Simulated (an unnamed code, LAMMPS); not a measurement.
## Finding the fault: Li+ FSI- in diglyme and fluoroethylene carbonate at 350 K (132 atoms)

Program: the unnamed code. The cell: 33 C, 25 O, 65 H, 5 F, 1 N, 2 S and 1 Li.

Contents of input.yaml:

```yaml
crystal:
  lattice:
    - [11.38312, 0.0, 0.0]
    - [0.0, 11.38312, 0.0]
    - [0.0, 0.0, 11.38312]
  atoms:
    - { symbol: c, position: [0.73645, 0.7046, 0.18837] }
    - { symbol: O, position: [0.79919, 0.73597, 0.09029] }
    - { symbol: C, position: [0.85019, 0.84848, 0.11241] }
    - { symbol: C, position: [0.96166, 0.83751, 0.19379] }
    - { symbol: O, position: [0.00741, 0.94652, 0.22909] }
    - { symbol: C, position: [0.09207, 0.93351, 0.32011] }
    - { symbol: C, position: [0.10459, 0.05217, 0.38376] }
    - { symbol: O, position: [0.0233, 0.07436, 0.47618] }
    - { symbol: C, position: [0.91426, 0.11175, 0.42787] }
    - { symbol: H, position: [0.69962, 0.61961, 0.18284] }
    - { symbol: H, position: [0.66307, 0.76195, 0.1919] }
    - { symbol: H, position: [0.78328, 0.71451, 0.27116] }
    - { symbol: H, position: [0.88224, 0.88409, 0.02806] }
    - { symbol: H, position: [0.79622, 0.91979, 0.1525] }
    - { symbol: H, position: [0.94492, 0.77908, 0.27482] }
    - { symbol: H, position: [0.03187, 0.79155, 0.15091] }
    - { symbol: H, position: [0.05779, 0.8723, 0.39145] }
    - { symbol: H, position: [0.17512, 0.91176, 0.27653] }
    [... 108 atom lines left out ...]
    - { symbol: F, position: [0.25279, 0.02949, 0.06621] }
    - { symbol: S, position: [0.44865, 0.98807, 0.98933] }
    - { symbol: O, position: [0.4247, 0.87701, 0.04697] }
    - { symbol: O, position: [0.39252, 0.99528, 0.87322] }
    - { symbol: F, position: [0.57919, 0.97198, 0.9492] }
    - { symbol: Li, position: [0.13173, 0.28766, 0.94495] }
kpoints:
  mp_grid: { grid: [1, 1, 1] }
hamiltonian:
  xc: pbe
  dispersion: d4
scf:
  occupations: { method: fixed }
  max_iter: 60
output:
  forces: true
```

On the command line:

```
> dft run input.yaml --threads 4 --pin off --max-ram 8192MiB --backend cpu --events-out ev --progress --plain --runs-dir out
```

What it wrote:

```text
Error: YAML parse error: error: line 7 column 17: `c` is not an element symbol (H … Og, case-exact)
 --> <input>:7:17
  |
5 |     - [0.0, 0.0, 11.38312]
6 |   atoms:
7 |     - { symbol: c, position: [0.73645, 0.7046, 0.18837] }
  |                 ^ `c` is not an element symbol (H … Og, case-exact)
8 |     - { symbol: O, position: [0.79919, 0.73597, 0.09029] }
9 |     - { symbol: C, position: [0.85019, 0.84848, 0.11241] }
  |
```

It took 0.02 s on 4 threads of Arm Neoverse V2, shared host; peak memory 0.02 GiB.

What is at fault here, and what would mend it?

An unknown element: crystal.atoms[0].symbol = "c".

The fix is to type the element's symbol rightly.

The program refused it before any cycle.

[Logs are printed without paths, hosts, clocks, repeated set-up lines and the standing remarks that a program may print on its own settings, such as how far it seeks lower states.]

[Hosts, paths, dates, database ids (printed as entryN), source tags and the programs' standing remarks are cut or masked in the printed files.]
